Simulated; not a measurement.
# TiC (model cell, started as wurtzite): phonon inputs changed, part 2 of 2

Aim: a phonon run on TiC (model cell, started as wurtzite) at the usual settings, then tests of other inputs against it.

DFT PBEsol, scalar-relativistic, plane waves, PAW.

So far, highest frequency on the path or at a solved wavevector (cm⁻¹): step 3 (the dispersion) 708.

The structure was built from a prototype and need not be the compound's stable phase.

### 5. Test: response accuracy low

The change under test: response accuracy low. The key sets when the response loops end. Against the base run the input also has a 2×2×2 q mesh.

File input.yaml:

```yaml
crystal:
  lattice:
    - [3.5825176278, 0.0, 0.0]
    - [-1.7912588139, 3.1025512751, 0.0]
    - [0.0, 0.0, 4.2497267574]
  atoms:
    - { symbol: Ti, position: [0.3333333333, 0.6666666667, -0.0625] }
    - { symbol: Ti, position: [0.6666666667, 0.3333333333, 0.4375] }
    - { symbol: C, position: [0.3333333333, 0.6666666667, 0.4375] }
    - { symbol: C, position: [0.6666666667, 0.3333333333, 0.9375] }
kpoints:
  mp_grid: { grid: [12, 12, 10] }
hamiltonian:
  xc: pbesol
scf:
  occupations: { method: methfessel_paxton, width: 0.15 }
output:
  eigenvalues: true
phonons:
  method: dfpt
  qmesh: [2, 2, 2]
  temperatures: { t_max: 1000, t_step: 50 }
  qpath:
    path:
      - [[0.0, 0.0, 0.0], [0.5, 0.0, 0.0], [0.33333333, 0.33333333, 0.0], [0.0, 0.0, 0.0], [0.0, 0.0, 0.5], [0.5, 0.0, 0.5], [0.33333333, 0.33333333, 0.5], [0.0, 0.0, 0.5]]
      - [[0.5, 0.0, 0.5], [0.5, 0.0, 0.0]]
      - [[0.33333333, 0.33333333, 0.5], [0.33333333, 0.33333333, 0.0]]
    npoints: 10
  response_accuracy: low
```

On the command line:

```sh
$ dft run input.yaml --threads 4 --pin off --max-ram 7168MiB --backend cpu --events-out ev --progress --plain --runs-dir out
```

Numbers of over 12 decimals in the logs are rounded to 6 here.

What it wrote:

```text
[...]
Crystal: 4 atoms, lattice volume = 47.235 Å³
Basis set: ecut = 420 eV, 909 PW (Γ), exchange–correlation on 48×48×64 points (8 copies of the dense FFT grid, shifted against one another)
Bands: 20, of which v1, the nominal top of the filled ones, is band 16 counted from 1 (15 counted from 0)
Symmetry: 24 space group operations
k-points: 114 of 1440
[...]
SCF iter   1: F=—  HF=-5443.655313 eV  |F-HF|=—  |Δ(HF+E_count)|=         —  Δρ=1.26e-2  dr2=7.30e-2  ethr=1.77e-3  ⟨swp⟩=4.1  Hψ=9470  notcnv=0
[...]
SCF iter  10: F=-5443.634776 eV  HF=-5443.634776 eV  |F-HF|=9.09e-13  |Δ(HF+E_count)|=  7.28e-12  S|Δr|=    0.00e0  Δρ=4.14e-8  dr2=6.25e-13  ethr=1.00e-12  ⟨swp⟩=5.0  Hψ=8678  notcnv=0
[...]
SCF 1 converged in 10 iterations: F = -5443.634776 eV  dr2 = 6.25e-13
[...]
SCF iter   3: F=-5443.634776 eV  HF=-5443.634776 eV  |F-HF|=0.00e0  |Δ(HF+E_count)|=  9.09e-13  S|Δr|=    0.00e0  Δρ=1.06e-7  dr2=2.84e-12  ethr=1.00e-12  ⟨swp⟩=1.0  Hψ=5016  notcnv=0
SCF 2 converged in 3 iterations: F = -5443.634776 eV  dr2 = 2.84e-12
[...]
SCF converged after 10 iterations
[...]
Free energy (F): -5443.634776 eV
[...]
Internal energy: -5443.633734 eV  (E = F + TS)
E sigma→0 (E₀):  -5443.634516 eV
Entropy (-TS):   -0.001042 eV (-0.260 meV/atom)
Fermi energy:    11.756692 eV
[...]
--- Band table (eV; the first three rows and the last of 114) ---
  k-point 0: bands = [... 12 lower, 9.2533, 9.2533, 9.3764, 12.5537, 12.5537, 13.6653, 13.9401, 14.8781]
  k-point 1: bands = [... 12 lower, 9.1928, 9.1928, 9.2262, 12.6649, 12.6979, 12.6979, 14.7430, 14.9184]
  k-point 2: bands = [... 12 lower, 9.0383, 9.0520, 9.0520, 11.4940, 13.0789, 13.0789, 14.9992, 14.9992]
  k-point 113: bands = [... 12 lower, 9.1874, 9.1874, 10.1061, 10.1061, 12.7465, 12.7465, 15.2503, 15.2503]
[...]
ASR residual: 2.264e-5 → 0.000e0 eV/Å²; symmetrization residual: 1.046e-5 eV/Å²
  ASR residual per site (eV/Å²): 1.32e-5 1.32e-5 2.26e-5 2.26e-5
[...]
--- Phonons (arbitrary-q DFPT): 4 irreducible q on the 2×2×2 mesh ---
[...]
interpolated dispersion: 93 rows × 12 modes
[...]
```

Elapsed: 92 s, on 4 threads of Arm Neoverse V2, shared host; peak memory 0.95 GiB; 5.8 min of CPU time.

This step gave:

```
sum-rule residual before enforcement                    : 2.26e-5 eV/Å²
highest frequency on the path or at a solved wavevector : 703.0 cm⁻¹
mean frequency                                          : 440 cm⁻¹
Debye temperature (second moment)                       : 876 K
logarithmic mean frequency                              : 398.8 cm⁻¹
lowest mode on the q mesh (acoustic modes at Γ apart)   : 97.03 cm⁻¹
zero-point energy per atom                              : 81.82 meV
heat capacity at 300 K                                  : 17.20 J/(mol atoms K)
vibrational entropy at 300 K                            : 13.29 J/(mol atoms K)
```

Frequencies (cm⁻¹) solved at each irreducible wavevector; negative means imaginary. Frequencies by wavevector, by row:

```csv
q in reciprocal lattice units,star,mode 1,mode 2,mode 3,mode 4,mode 10,mode 11,mode 12
0 0 0,1,0,0,0,276.4,591.2,613,613
0 0 -0.5,1,215.7,215.7,215.7,215.7,590,644.9,644.9
0 -0.5 0,3,97,243.5,327.7,334.5,578.8,632.8,662.6
0 -0.5 -0.5,3,253.1,253.1,264.6,264.6,570.7,703,703
```

Patterns of degenerate modes are one choice out of their space. The modes at Γ (shares of kinetic energy by element, %):

```csv
mode,frequency (cm⁻¹),symmetry,Ti %,C %
1,0.0,acoustic,80,20
2,0.0,acoustic,80,20
3,0.0,acoustic,80,20
4,276.4,A2u,20,80
5,316.1,E2g,95,5
6,316.1,E2g,95,5
7,391.5,B1g,100,0
8,576.8,E2g,5,95
9,576.8,E2g,5,95
10,591.2,B1g,0,100
11,613.0,E1u,20,80
12,613.0,E1u,20,80
```

With response accuracy low the modes at Γ move by less than 0.1 cm⁻¹.

### 6. Test: listed wavevectors

The change under test: listed wavevectors. Wavevectors can be solved one by one, with no interpolation.

input.yaml, the sections that differ from step 5:

```yaml
phonons:
  method: dfpt
  qpoints: [[0.5, 0, 0], [0.5, 0.5, 0], [0.25, 0, 0]]
# crystal, kpoints, hamiltonian, scf, output: as in step 5
```

What it wrote:

```text
[...]
Crystal: 4 atoms, lattice volume = 47.235 Å³
Basis set: ecut = 420 eV, 909 PW (Γ), exchange–correlation on 48×48×64 points (8 copies of the dense FFT grid, shifted against one another)
Bands: 20, of which v1, the nominal top of the filled ones, is band 16 counted from 1 (15 counted from 0)
Symmetry: 24 space group operations
k-points: 114 of 1440
[...]
SCF iter   1: F=—  HF=-5443.655313 eV  |F-HF|=—  |Δ(HF+E_count)|=         —  Δρ=1.26e-2  dr2=7.30e-2  ethr=1.77e-3  ⟨swp⟩=4.1  Hψ=9470  notcnv=0
[...]
SCF iter  10: F=-5443.634776 eV  HF=-5443.634776 eV  |F-HF|=9.09e-13  |Δ(HF+E_count)|=  7.28e-12  S|Δr|=    0.00e0  Δρ=4.14e-8  dr2=6.25e-13  ethr=1.00e-12  ⟨swp⟩=5.0  Hψ=8678  notcnv=0
[...]
SCF 1 converged in 10 iterations: F = -5443.634776 eV  dr2 = 6.25e-13
[...]
SCF converged after 10 iterations
[...]
Free energy (F): -5443.634776 eV
[...]
Internal energy: -5443.633734 eV  (E = F + TS)
E sigma→0 (E₀):  -5443.634516 eV
Entropy (-TS):   -0.001042 eV (-0.260 meV/atom)
Fermi energy:    11.756692 eV
[...]
--- Band table (eV; the first three rows and the last of 114) ---
  k-point 0: bands = [... 12 lower, 9.2533, 9.2533, 9.3764, 12.5537, 12.5537, 13.6653, 13.9401, 14.8781]
  k-point 1: bands = [... 12 lower, 9.1928, 9.1928, 9.2262, 12.6649, 12.6979, 12.6979, 14.7430, 14.9184]
  k-point 2: bands = [... 12 lower, 9.0383, 9.0520, 9.0520, 11.4940, 13.0789, 13.0789, 14.9992, 14.9992]
  k-point 113: bands = [... 12 lower, 9.1874, 9.1874, 10.1061, 10.1061, 12.7465, 12.7465, 15.2503, 15.2503]
[...]
ASR residual: 1.363e-5 → 0.000e0 eV/Å²; symmetrization residual: 8.285e-7 eV/Å²
  ASR residual per site (eV/Å²): 1.36e-5 1.36e-5 4.23e-6 4.23e-6
[...]
--- Phonons (arbitrary-q DFPT): 3 explicit q-points ---
  q = [0.5, 0, 0] (4 solved perturbations in 1404 linear systems a pass and spin channel, the states on 444 of 1440 k-point pairs; hermiticity 2.50e-5, symmetrization 1.92e-5): 97.03 243.47 327.74 334.52 344.24 359.26 535.46 550.39 551.70 578.81 632.82 662.58
[...]
```

Elapsed: 2.2 min, on 4 threads; peak memory 2.2 GiB; 8.3 min of CPU time.

This step gave:

```yaml
sum_rule_residual_before_enforcement: 1.36e-5 eV/Å²
```

Frequencies (cm⁻¹) solved at each listed wavevector; negative means imaginary. Points related by symmetry give equal rows. Frequencies by wavevector, by row:

```csv
q in reciprocal lattice units,mode 1,mode 2,mode 3,mode 4,mode 10,mode 11,mode 12
0.5 0 0,97,243.5,327.7,334.5,578.8,632.8,662.6
0.5 0.5 0,97,243.5,327.7,334.5,578.8,632.8,662.6
0.25 0 0,63.3,150.7,203.7,328.4,594.6,618,665.6
```

Patterns of degenerate modes are one choice out of their space. Modes at Γ, with each element's share of the kinetic energy:

```csv
mode,frequency (cm⁻¹),symmetry,Ti %,C %
1,0.0,acoustic,80,20
2,0.0,acoustic,80,20
3,0.0,acoustic,80,20
4,276.4,A2u,20,80
5,316.1,E2g,95,5
6,316.1,E2g,95,5
7,391.5,B1g,100,0
8,576.8,E2g,5,95
9,576.8,E2g,5,95
10,591.2,B1g,0,100
11,613.0,E1u,20,80
12,613.0,E1u,20,80
```

Solved one by one, the lowest modes are 97.0 cm⁻¹ at q = (0.5, 0, 0), 97.0 cm⁻¹ at q = (0.5, 0.5, 0) and 63.3 cm⁻¹ at q = (0.25, 0, 0).

### 7. Results

* highest optical mode at the zone centre (no LO-TO term), base: 613 cm⁻¹
* lowest optical zone-centre mode, base: 276 cm⁻¹
* highest optical mode at the zone centre (no LO-TO term), response accuracy low: 613 cm⁻¹
* lowest optical zone-centre mode, response accuracy low: 276 cm⁻¹
* highest optical mode at the zone centre (no LO-TO term), listed wavevectors: 613 cm⁻¹
* lowest optical zone-centre mode, listed wavevectors: 276 cm⁻¹

**Reading.** With a key typed from memory the run was refused at the start: a misspelt key. With response accuracy low the modes at Γ move by less than 0.1 cm⁻¹. Solved one by one, the lowest modes are 97.0 cm⁻¹ at q = (0.5, 0, 0), 97.0 cm⁻¹ at q = (0.5, 0.5, 0) and 63.3 cm⁻¹ at q = (0.25, 0, 0). The q mesh stands for a supercell only 8.5 Å across, so branches between the solved wavevectors are rough. The relaxed cell left the space group of the starting entry, even within 0.1 Å, so it may not be the phase that the entry, or a measurement on it, describes. With no gap, or one that is small against the smearing, the frequencies hang on the k mesh and the smearing, most of all near Kohn anomalies. The starting cell was built on a prototype and not taken from a measurement, so the phase need not exist. These are harmonic frequencies at zero temperature: anharmonic shifts, linewidths and thermal expansion are left out.

[Logs are printed without paths, hosts, clocks, repeated set-up lines and the standing remarks that a program may print on its own settings, such as how far it seeks lower states.]

[Hosts, paths, dates, database ids (printed as entryN), source tags and the programs' standing remarks are cut or masked in the printed files.]
